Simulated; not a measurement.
Entries from a set of simulations; values are calculated unless marked as measured.

```cif
data_lucrga4ir
_symmetry_space_group_name_H-M 'P4/mmm'
_symmetry_Int_Tables_number 123
_cell_length_a 4.2656
_cell_length_b 4.2656
_cell_length_c 6.5899
_cell_angle_alpha 90.000
_cell_angle_beta 90.000
_cell_angle_gamma 90.000
_cell_volume 119.91
loop_
_atom_site_label
_atom_site_type_symbol
_atom_site_symmetry_multiplicity
_atom_site_Wyckoff_symbol
_atom_site_fract_x
_atom_site_fract_y
_atom_site_fract_z
_atom_site_occupancy
Ir1 Ir 1 b 0.00000 0.00000 0.50000 1
Lu1 Lu 1 a 0.00000 0.00000 0.00000 1
Ga1 Ga 4 i 0.50000 0.00000 0.70842 1
Cr1 Cr 1 c 0.50000 0.50000 0.00000 1
_calc_subject 'LuCrGa4Ir: relaxing a made-up structure'
_calc_method 'DFT, PBEsol, plane-wave PAW, files of the set soft_1, scalar-relativistic, ferromagnetic start, cell and ions relaxed at zero pressure; PAW set soft_1 (and 1 further level or step)'
_calc_program 'unnamed code'
_calc_settings_of_one_run 'cutoff 420 eV, 7×7×4 k-mesh, Fermi-Dirac occupations, smearing width 0.05 eV, collinear spin, PAW set soft 1, starting moments 0.6 0 0 0 0 0 3 μB'
_calc_cost '2 runs, 83 s in all on 4 threads of Intel Xeon 6975P-C (Granite Rapids), shared host (the runs of this entry)'
_calc_notes 'The run is spin-polarised, with a total moment of 3.80 μB a cell (absolute 4.15). Bands cross the Fermi level, so it is a metal or semimetal at this level. Spin-orbit coupling is left out, which can matter for elements this heavy.'
_calc_space_group_relaxed 'P4/mmm'
_calc_conventional_cell 'a = 4.266, b = 4.266, c = 6.590 Å; α = 90.0°, β = 90.0°, γ = 90.0°'
_calc_volume_per_atom '17.13 Å³ (guess 16.10)'
_calc_total_moment '3.80 μB in the cell of 7 atoms'
```

[Logs are printed without paths, hosts, clocks, repeated set-up lines and the standing remarks that a program may print on its own settings, such as how far it seeks lower states.]

[Hosts, paths, dates, database ids (printed as entryN), source tags and the programs' standing remarks are cut or masked in the printed files.]
